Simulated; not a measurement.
**As (R-3m, 2 atoms in the cell) under uniaxial strain along c**

Aim: how do the optical modes of As (R-3m, 2 atoms in the cell) shift and split under this strain?

Program: an electronic-structure code. Level of theory: DFT LDA, scalar-relativistic, plane waves, PAW; PAW set soft_1. Results are calculated unless marked as measured.

Report form: the programs' logs are mostly left out.

The database entry behind the starting cell differs from later determinations by our own check (old inner coordinate), so it need not match the best structure at ambient conditions.

### Step 1. Starting point

Symmetry: R-3m, No. 166, trigonal system. Conventional cell: a = 3.762 Å, b = 3.762 Å, c = 10.542 Å, α = 90.00°, β = 90.00°, γ = 120.00°. Nearest to As lie 3 As at 2.51 Å.

### Step 2. Relaxation

Harmonic phonons are second derivatives at a point where the forces vanish, and they are wanted at zero stress, so atoms and cell are relaxed first.

input.yaml reads:

```yaml
crystal:
  lattice:
    - [1.8807968987, 1.0858785957, 3.5140619945]
    - [-1.8807968987, 1.0858785957, 3.5140619945]
    - [0.0, -2.1717571915, 3.5140619945]
  atoms:
    - { symbol: As, position: [0.774, 0.774, 0.774] }
    - { symbol: As, position: [0.226, 0.226, 0.226] }
kpoints:
  mp_grid: { grid: [15, 15, 15] }
hamiltonian:
  xc: lda
  pseudopotentials: { kind: paw, paw: { folder: soft_1 }, xc_functional: pbe }
scf:
  occupations: { method: gaussian, width: 0.1 }
output:
  forces: true
  stress: true
  eigenvalues: true
  write_density: true
  write_potential: true
  elf: true
  volumetric_format: npy
relax:
  adjacent_minimum: "off"
  f_tol: 0.005
  max_steps: 80
  cell: { stress_tol: 0.05 }
```

Launch:

```console
$ dft run input.yaml --threads 4 --pin off --max-ram 10240MiB --backend cpu --events-out ev --progress --plain --runs-dir out
```

It took 28 s on 4 threads of Arm Neoverse V1, shared host; peak memory 0.53 GiB; 1.8 min of CPU time.

Relaxation path:

```
step  energy less that of the first step (eV)  largest force component (eV/Å)  pressure (GPa)  volume (Å³)
   1                                   0.0000                          0.2539           -1.27        43.06
   2                                  -0.0078                          0.1813            1.75        39.72
   3                                  -0.0239                          0.0579           -0.06        40.97
   4                                  -0.0258                          0.0225           -0.12        40.87
   5                                  -0.0259                          0.0040            0.01        40.76
  6*                                  -0.0255                          0.0042            0.00        40.76
```

Relaxation steps marked * repeat the geometry before them on a plane-wave basis chosen anew for their cell, so energy and pressure can jump there.

Forces are held to the 12 operations that the run works with; a distortion that breaks them can't arise in this run.

| conventional cell, symmetrised | before | after | change |
| --- | --- | --- | --- |
| a (Å) | 3.762 | 3.760 | -0.0 % |
| b (Å) | 3.762 | 3.760 | -0.0 % |
| c (Å) | 10.542 | 9.987 | -5.3 % |
| volume (Å³/atom) | 21.53 | 20.38 | -5.4 % |

The atoms that moved most (Å, as changes of fractional coordinates times the final cell):

```csv
atom,dx,dy,dz,length
As1,0.000,0.000,-0.045,0.045
As2,0.000,0.000,0.045,0.045
```

The relaxed structure:

```xyz
2
Lattice="1.8799 1.0854 3.3291 -1.8799 1.0854 3.3291 0.0000 -2.1707 3.3291" Properties=species:S:1:pos:R:3 pbc="T T T"
As    0.0000    0.0000    7.6852
As    0.0000    0.0000    2.3022
```

Numbers from this step:

| Item | Value |
| --- | --- |
| pressure | 0.002578 GPa |
| volume per atom | 20.38 Å³ |
| gap on the k-mesh | 0 eV |

Valence density in the ac plane of the conventional cell at fractional y = 0.000, with atoms of As within 0.2 Å of it. It is the smooth field of the valence electrons, not physical close to the nuclei.

Ten steps, logarithmic in the rise over the least value, from '0' (0 e/Å³) to '9' (36 e/Å³), each cell a mean:
```
00000000000000
00000011100000
11000111110001
22111111111122
86311000011257
98421000001269
65210000001235
21110000000112
00000000000000
00000011100000
00000111110000
00000111110000
00000111110000
00000111100000
00000001000000
11000000000001
32110000000123
86311000001257
98421000001269
65211000011235
11111111111111
00000111100000
00000001000000
00000000000000
```
Columns run along a (3.8 Å), rows up along c (10.0 Å), edges of the conventional cell, whose origin can differ from the input's. Atoms in or near the plane, at fractional coordinates: As at (0.00, 0.77), As at (0.00, 0.23).

Electrostatic potential energy in the ac plane of the conventional cell at fractional y = 0.000, with atoms of As within 0.2 Å of it. With pseudopotentials it is smooth inside the atoms' cores, unlike the true potential.

Ten even steps from '_' (-7 eV) to '@' (15 eV), each cell a mean:
```
@@@@@@%%%%%%######%%%%@@@@@@
%%%%%%%%####******##%%%%%%%%
++**######**++++**######****
____::++####****####**==..__
@@**__..**##%%%%%%##==__--%%
@@@@--__++%%%%%%%%##--__**@@
**--__::##%%%%@@%%%%++__..++
..::==##%%%%%%%%%%%%##**--..
##%%%%%%%%%%####%%%%%%%%%%%%
@@@@%%%%####******##%%%%%%@@
@@@@%%%%##**++++**##%%%%@@@@
@@@@%%%%##****++**##%%%%@@@@
@@@@%%%%##****++**##%%%%@@@@
@@@@%%%%##**++++**##%%%%@@@@
%%%%%%%%%%##########%%%%%%%%
****##%%%%%%%%%%%%%%%%%%##**
..__..++##%%%%%%%%%%##--..__
@@**....**%%%%%%%%##==__--%%
@@@@::__++##%%%%%%##--__++@@
++::__::**##########++____==
..::==**####******####**--..
####%%%%##**++++**####%%%%##
@@@@%%%%%%####**####%%%%@@@@
@@@@@@@@%%%%####%%%%%%@@@@@@
```
Columns run along a (3.8 Å; values clipped at the 3rd and 97th percentile), rows up along c (10.0 Å), edges of the conventional cell, whose origin can differ from the input's. Atoms in or near the plane, at fractional coordinates: As at (0.00, 0.77), As at (0.00, 0.23).

ELF in the ac plane of the conventional cell at fractional y = 0.000, with atoms of As within 0.2 Å of it. It is the smooth field of the valence electrons, not physical close to the nuclei.

Values, 24 rows by 14 columns, each cell a mean:
```
0.05 0.06 0.08 0.14 0.23 0.32 0.39 0.41 0.37 0.29 0.19 0.11 0.07 0.05
0.18 0.18 0.20 0.26 0.36 0.45 0.50 0.51 0.49 0.42 0.31 0.22 0.18 0.18
0.42 0.42 0.43 0.44 0.48 0.51 0.52 0.52 0.51 0.50 0.46 0.43 0.43 0.42
0.48 0.52 0.57 0.58 0.55 0.50 0.47 0.46 0.48 0.52 0.57 0.58 0.55 0.49
0.18 0.30 0.51 0.62 0.57 0.44 0.33 0.31 0.37 0.49 0.60 0.59 0.43 0.23
0.12 0.21 0.48 0.62 0.54 0.35 0.19 0.15 0.24 0.43 0.60 0.59 0.36 0.15
0.43 0.52 0.64 0.63 0.46 0.24 0.12 0.10 0.15 0.33 0.55 0.66 0.60 0.47
0.72 0.71 0.66 0.50 0.31 0.20 0.19 0.19 0.19 0.23 0.39 0.58 0.69 0.72
0.55 0.48 0.36 0.25 0.25 0.33 0.42 0.45 0.39 0.29 0.23 0.29 0.41 0.52
0.16 0.14 0.14 0.19 0.34 0.48 0.56 0.58 0.54 0.43 0.27 0.16 0.14 0.15
0.04 0.06 0.11 0.23 0.42 0.56 0.63 0.65 0.61 0.51 0.34 0.17 0.08 0.05
0.03 0.05 0.12 0.26 0.45 0.60 0.68 0.70 0.66 0.55 0.37 0.19 0.09 0.04
0.03 0.05 0.11 0.25 0.44 0.59 0.67 0.68 0.64 0.54 0.36 0.18 0.08 0.04
0.06 0.07 0.11 0.22 0.39 0.53 0.61 0.62 0.58 0.48 0.32 0.16 0.09 0.06
0.29 0.25 0.20 0.20 0.30 0.43 0.52 0.54 0.49 0.38 0.24 0.19 0.22 0.27
0.68 0.62 0.50 0.34 0.25 0.26 0.32 0.35 0.30 0.25 0.27 0.41 0.56 0.65
0.66 0.68 0.69 0.59 0.37 0.20 0.13 0.13 0.15 0.26 0.47 0.64 0.69 0.67
0.26 0.37 0.57 0.63 0.50 0.28 0.13 0.10 0.18 0.37 0.58 0.63 0.49 0.30
0.11 0.20 0.47 0.62 0.55 0.39 0.24 0.21 0.29 0.46 0.60 0.58 0.35 0.14
0.30 0.41 0.55 0.61 0.57 0.47 0.39 0.38 0.42 0.51 0.60 0.60 0.50 0.35
0.50 0.51 0.53 0.54 0.52 0.51 0.50 0.49 0.50 0.52 0.53 0.53 0.52 0.50
0.33 0.33 0.33 0.37 0.44 0.49 0.52 0.53 0.51 0.47 0.41 0.35 0.33 0.33
0.10 0.11 0.13 0.20 0.31 0.41 0.47 0.48 0.45 0.37 0.26 0.16 0.12 0.11
0.03 0.04 0.06 0.11 0.20 0.29 0.35 0.36 0.33 0.25 0.16 0.09 0.05 0.04
```
Columns run along a (3.8 Å), rows up along c (10.0 Å), edges of the conventional cell, whose origin can differ from the input's. Atoms in or near the plane, at fractional coordinates: As at (0.00, 0.77), As at (0.00, 0.23).

In this step the volume went from 21.53 to 20.38 Å³/atom.

### Step 3. Tight relaxation

Phonons need small forces and stress, so the relaxation is finished with tight tolerances on 15×15×15 k points.

input.yaml, the sections that differ from step 2:

```yaml
crystal:
  lattice:
    - [1.8799234706, 1.0853743218, 3.3291350658]
    - [-1.8799234706, 1.0853743218, 3.3291350658]
    - [0.0, -2.1707486436, 3.3291350658]
  atoms:
    - { symbol: As, position: [0.7694852619, 0.7694852619, 0.7694852619] }
    - { symbol: As, position: [0.2305147381, 0.2305147381, 0.2305147381] }
scf:
  occupations: { method: methfessel_paxton, width: 0.2 }
relax:
  adjacent_minimum: "off"
  f_tol: 0.001
  max_steps: 60
  cell: { stress_tol: 0.01 }
# kpoints, hamiltonian, output: as in step 2
```

Elapsed: 16 s, on 4 threads; peak memory 0.52 GiB.

Little changed from the start: no atom moved by 0.005 Å and no cell edge by 0.1 %.

This step gave:

| Item | Value |
| --- | --- |
| pressure | -0.004281 GPa |
| volume per atom | 20.37 Å³ |

Valence density in the ac plane of the conventional cell at fractional y = 0.000, with atoms of As within 0.2 Å of it. It is the smooth field of the valence electrons, not physical close to the nuclei.

Ten steps, logarithmic in the rise over the least value, from '0' (0 e/Å³) to '9' (36 e/Å³), each cell a mean:
```
00000000000000
00000011100000
11000111110001
22111111111122
86311000011257
98421000001269
65210000001236
21110000000112
00000000000000
00000011100000
00000111110000
00000111110000
00000111110000
00000111100000
00000001000000
11000000000001
32110000000123
86311000001257
98421000001269
65211000011235
11111111111111
00000111100000
00000001000000
00000000000000
```
Columns run along a (3.8 Å), rows up along c (10.0 Å), edges of the conventional cell, whose origin can differ from the input's. Atoms in or near the plane, at fractional coordinates: As at (0.00, 0.77), As at (0.00, 0.23).

ELF in the ac plane of the conventional cell at fractional y = 0.000, with atoms of As within 0.2 Å of it. It is the smooth field of the valence electrons, not physical close to the nuclei.

Ten even steps from '0' (0.03) to '9' (0.72), each cell a mean:
```
00012455432100
22234666654222
55556677666555
67777666677776
23687543468852
12687421358841
57886310147986
99964222225799
76433455532357
11124677753111
00125788864100
00136899974200
00135899874200
00125788764100
33223577653223
98643344333578
99984211136899
34786310247863
12687532368741
35787654568864
66777666667776
44445677665444
11123566543111
00012344431000
```
Columns run along a (3.8 Å), rows up along c (10.0 Å), edges of the conventional cell, whose origin can differ from the input's. Atoms in or near the plane, at fractional coordinates: As at (0.00, 0.77), As at (0.00, 0.23).

Electrostatic potential energy in the ac plane of the conventional cell at fractional y = 0.000, with atoms of As within 0.2 Å of it. With pseudopotentials it is smooth inside the atoms' cores, unlike the true potential.

Ten even steps from '_' (-7 eV) to '@' (15 eV), each cell a mean:
```
@@@@@@%%%%%%######%%%%@@@@@@
%%%%%%%%####******##%%%%%%%%
++**######**++++**########**
____::++######**####**==..__
@@**__..**##%%%%%%##==__--%%
@@@@--__++%%%%%%%%##--__**@@
**--__::##%%%%@@%%%%++__..++
..::==##%%%%%%%%%%%%##**--..
##%%%%%%%%%%####%%%%%%%%%%%%
@@@@%%%%####******##%%%%@@@@
@@@@%%%%##**++++**##%%%%@@@@
@@@@%%%%##****++**##%%%%@@@@
@@@@%%%%##****++**##%%%%@@@@
@@@@%%%%##**++++**##%%%%@@@@
%%%%%%%%%%##########%%%%%%%%
****##%%%%%%%%%%%%%%%%%%##**
..__..++##%%%%%%%%%%##--..__
@@**....**%%%%%%%%##==__--%%
@@@@::__++##%%%%%%##--__++@@
++::__::**##########++____==
..::==**####******####**--..
####%%%%##**++++**####%%%%##
@@@@@@%%%%####**####%%%%@@@@
@@@@@@@@%%%%####%%%%%%@@@@@@
```
Columns run along a (3.8 Å; values clipped at the 3rd and 97th percentile), rows up along c (10.0 Å), edges of the conventional cell, whose origin can differ from the input's. Atoms in or near the plane, at fractional coordinates: As at (0.00, 0.77), As at (0.00, 0.23).

The largest force component left is 0.021 meV/Å and the pressure is -0.004 GPa, within the tolerances set. The cell now holds 20.37 Å³/atom.

### Step 4. Zone-centre response at rest

Phonons follow from the second derivative of the energy, found here by linear response.

The modes at rest are the reference of the series.

input.yaml, the sections that differ from step 3:

```yaml
crystal:
  lattice:
    - [1.880160098, 1.0855109387, 3.3274367041]
    - [-1.880160098, 1.0855109387, 3.3274367041]
    - [0.0, -2.1710218775, 3.3274367041]
  atoms:
    - { symbol: As, position: [0.7694367433, 0.7694367433, 0.7694367433] }
    - { symbol: As, position: [0.2305632567, 0.2305632567, 0.2305632567] }
output:
  eigenvalues: true
phonons:
  method: dfpt
# kpoints, hamiltonian, scf: as in step 3
# relax: removed
```

The job ended after 60 s (4 threads; peak memory 2.2 GiB; 3.8 min of CPU time).

Numbers from this step:

* sum-rule residual before enforcement: 9.76e-6 eV/Å²
* point group: -3m
* highest optical mode at the zone centre (no LO-TO term): 236.3 cm⁻¹
* lowest optical zone-centre mode: 163.0 cm⁻¹

Patterns of degenerate modes are one choice out of their space. Modes at Γ:

```csv
mode,frequency (cm⁻¹),symmetry
1,0.0,acoustic
2,0.0,acoustic
3,0.0,acoustic
4,163.0,Eg
5,163.0,Eg
6,236.3,A1g
```

Displacements in mode 5 (163.0 cm⁻¹), the largest set to 1:
```
As1  0.00  1.00  0.00
As2  0.00 -1.00  0.00
```

Displacements in mode 6 (236.3 cm⁻¹), the largest set to 1:
```
As1  0.00  0.00  1.00
As2  0.00  0.00 -1.00
```

Before it was imposed, the acoustic sum rule was missed by 9.8e-6 eV/Å². Small misses are needed for a sound result but don't prove that mesh and cutoff are converged. The lowest optical mode is real, 163 cm⁻¹.

### Step 5. Relaxation of a member: uniaxial strain of +4 % along c

The cell takes a uniaxial strain of +4 % along c. The strained length and the angles are held, while the rest of the cell and the atoms relax.

input.yaml, the sections that differ from step 4:

```yaml
crystal:
  lattice:
    - [1.8715249054, 1.0805254079, 3.4605341722]
    - [-1.8715249054, 1.0805254079, 3.4605341722]
    - [0.0, -2.1610508159, 3.4605341722]
  atoms:
    - { symbol: As, position: [0.7708774074, 0.7708774074, 0.7708774074] }
    - { symbol: As, position: [0.2291225926, 0.2291225926, 0.2291225926] }
  conventional_axes: [[1, -1, 0], [0, 1, -1], [1, 1, 1]]
output:
  forces: true
  stress: true
  eigenvalues: true
relax:
  adjacent_minimum: "off"
  f_tol: 0.001
  max_steps: 60
  cell: { stress_tol: 0.01, fix: [c, angles] }
# kpoints, hamiltonian, scf: as in step 4
# phonons: removed
```

Run time: 60 s. Hardware: 4 threads; peak memory 0.86 GiB; 3.9 min of CPU time.

Relaxation path:

```csv
step,energy less that of the first step (eV),largest force component (eV/Å),pressure (GPa),volume (Å³)
1,0.0000,0.0908,-1.10,41.99
2,-0.0006,0.0214,-0.58,41.89
3,-0.0007,0.0030,-0.55,41.83
4,-0.0004,0.0368,-0.99,42.02
5,-0.0007,0.0001,-0.59,41.85
6*,-0.0007,0.0001,-0.59,41.85
```

Relaxation steps marked * repeat the geometry before them on a plane-wave basis chosen anew for their cell, so energy and pressure can jump there. Relaxation step 4 was tried and not accepted.

```
conventional cell, symmetrised  before   after  change
                         a (Å)   3.743   3.737  -0.2 %
                         b (Å)   3.743   3.737  -0.2 %
                         c (Å)  10.382  10.382  -0.0 %
              volume (Å³/atom)   20.99   20.93  -0.3 %
```

Final coordinates:

```
As
1.0
     1.86853    1.07880    3.46053
    -1.86853    1.07880    3.46053
     0.00000   -2.15760    3.46053
As
2
Direct
  0.77134 0.77134 0.77134
  0.22866 0.22866 0.22866
```

This step gave:

| Quantity | Value |
| --- | --- |
| pressure | -0.5927 GPa |
| volume per atom | 20.93 Å³ |

The largest force component left is 0.062 meV/Å.

### Step 6. Modes of this member: uniaxial strain of +4 % along c

The zone-centre modes follow for uniaxial strain of +4 % along c.

input.yaml, the sections that differ from step 5:

```yaml
crystal:
  lattice:
    - [1.8685323742, 1.0787976692, 3.4605341722]
    - [-1.8685323742, 1.0787976692, 3.4605341722]
    - [0.0, -2.1575953384, 3.4605341722]
  atoms:
    - { symbol: As, position: [0.771338066, 0.7713380659, 0.771338066] }
    - { symbol: As, position: [0.228661934, 0.2286619341, 0.228661934] }
output:
  eigenvalues: true
phonons:
  method: dfpt
# kpoints, hamiltonian, scf: as in step 5
# relax: removed
```

Elapsed: 62 s, on 4 threads; peak memory 2.2 GiB.

This step gave:

* sum-rule residual before enforcement: 2.61e-5 eV/Å²
* highest optical mode at the zone centre (no LO-TO term): 240.6 cm⁻¹
* lowest optical zone-centre mode: 177.7 cm⁻¹

Patterns of degenerate modes are one choice out of their space. Modes at Γ:

| mode | frequency (cm⁻¹) | symmetry |
| --- | --- | --- |
| 1 | 0.0 | acoustic |
| 2 | 0.0 | acoustic |
| 3 | 0.0 | acoustic |
| 4 | 177.7 | Eg |
| 5 | 177.7 | Eg |
| 6 | 240.6 | A1g |

The lowest optical mode is real, 178 cm⁻¹, and the highest lies at 240.6 cm⁻¹.

### Step 7. Relaxation of a member: uniaxial strain of -4 % along c

The cell takes a uniaxial strain of -4 % along c. The strained length and the angles are held, while the rest of the cell and the atoms relax.

input.yaml, the sections that differ from step 6:

```yaml
crystal:
  lattice:
    - [1.8895060021, 1.0909067989, 3.194339236]
    - [-1.8895060021, 1.0909067989, 3.194339236]
    - [0.0, -2.1818135979, 3.1943392359]
  atoms:
    - { symbol: As, position: [0.7679700137, 0.7679700143, 0.7679700137] }
    - { symbol: As, position: [0.2320299863, 0.2320299857, 0.2320299863] }
  conventional_axes: [[1, -1, 0], [0, 1, -1], [1, 1, 1]]
output:
  forces: true
  stress: true
  eigenvalues: true
relax:
  adjacent_minimum: "off"
  f_tol: 0.001
  max_steps: 60
  cell: { stress_tol: 0.01, fix: [c, angles] }
# kpoints, hamiltonian, scf: as in step 6
# phonons: removed
```

The job ended after 45 s (4 threads; peak memory 0.83 GiB; 2.9 min of CPU time).

[end of part 1 of 2]

[Logs are printed without paths, hosts, clocks, repeated set-up lines and the standing remarks that a program may print on its own settings, such as how far it seeks lower states.]

[Hosts, paths, dates, database ids (printed as entryN), source tags and the programs' standing remarks are cut or masked in the printed files.]
